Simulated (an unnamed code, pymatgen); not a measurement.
# ZnCr3C: calculated diffraction lines

Space group Pm-3m (no. 221), a = 3.8041 Å.

| site | atom | x | y | z |
| --- | --- | --- | --- | --- |
| 1a | Zn | 0 | 0 | 0 |
| 3c | Cr | 1/2 | 0 | 1/2 |
| 1b | C | 1/2 | 1/2 | 1/2 |

A made-up structure: cell and coordinates come from a PBEsol relaxation of a made-up starting structure.

Give the powder pattern for X-rays of λ = 1.2398 Å, 2θ from 10° to 95° (lines of intensity 0.1 or more; isotropic B of 1.36 Å² (Zn), 1 Å² (Cr) and 1.7 Å² (C)).

| 2θ (°) | d (Å) | I | hkl |
| --- | --- | --- | --- |
| 26.648 | 2.6899 | 4.2 | 110 |
| 32.789 | 2.1963 | 100.0 | 111 |
| 38.042 | 1.9021 | 53.5 | 200 |
| 42.739 | 1.7012 | 0.2 | 210 |
| 47.051 | 1.5530 | 1.2 | 211 |
| 54.891 | 1.3450 | 26.4 | 220 |
| 62.036 | 1.2030 | 0.4 | 310 |
| 65.430 | 1.1470 | 22.0 | 311 |
| 68.734 | 1.0982 | 6.8 | 222 |
| 75.139 | 1.0167 | 0.3 | 321 |
| 81.358 | 0.9510 | 2.5 | 400 |
| 87.476 | 0.8966 | 0.1 | 411, 330 |
| 90.520 | 0.8727 | 5.8 | 331 |
| 93.565 | 0.8506 | 6.0 | 420 |

The strongest lines are 111 at 32.79°, 200 at 38.04° and 220 at 54.89°. These are simulated lines (pymatgen; kinematic powder X-ray diffraction, neutral independent atoms without anomalous dispersion, Lorentz-polarisation factor of an unpolarised beam without monochromator).

Intensity goes as |F|² × multiplicity × Lorentz-polarisation factor, with F = Σ f exp(−B s²) × Σ exp 2πi(hx + ky + lz) over the elements, s = sin θ/λ (f in electrons):

| hkl | s (Å⁻¹) | Zn: f·T × phase sum | Cr: f·T × phase sum | C: f·T × phase sum | abs F | m | LP | I |
| --- | --- | --- | --- | --- | --- | --- | --- | --- |
| 111 | 0.228 | 21.70 × (1.00) | 16.42 × (3.00) | 2.94 × (-1.00) | 68.0 | 8 | 22.3 | 100.0 |
| 420 | 0.588 | 7.81 × (1.00) | 6.21 × (3.00) | 0.87 × (1.00) | 27.3 | 24 | 2.8 | 6.0 |
| 222 | 0.455 | 11.96 × (1.00) | 9.02 × (3.00) | 1.26 × (1.00) | 40.3 | 8 | 4.3 | 6.7 |

For 111, |F| is 92 % of what all atoms in phase would give; for 420 it is 100 %.

Run times and hardware (ZnCr3C), all on 4 threads of Arm Neoverse V1, shared host:

| program | run | level | atoms | k-mesh | cutoff | wall time |
| --- | --- | --- | --- | --- | --- | --- |
| pymatgen | X-ray powder pattern | – | – | – | – | 1.4 s |
| unnamed code | cell relaxation | PBEsol, spin-polarised | 5 | 7×7×7 | 420 eV | 18 s |

[A formula made up here can match a known compound.]
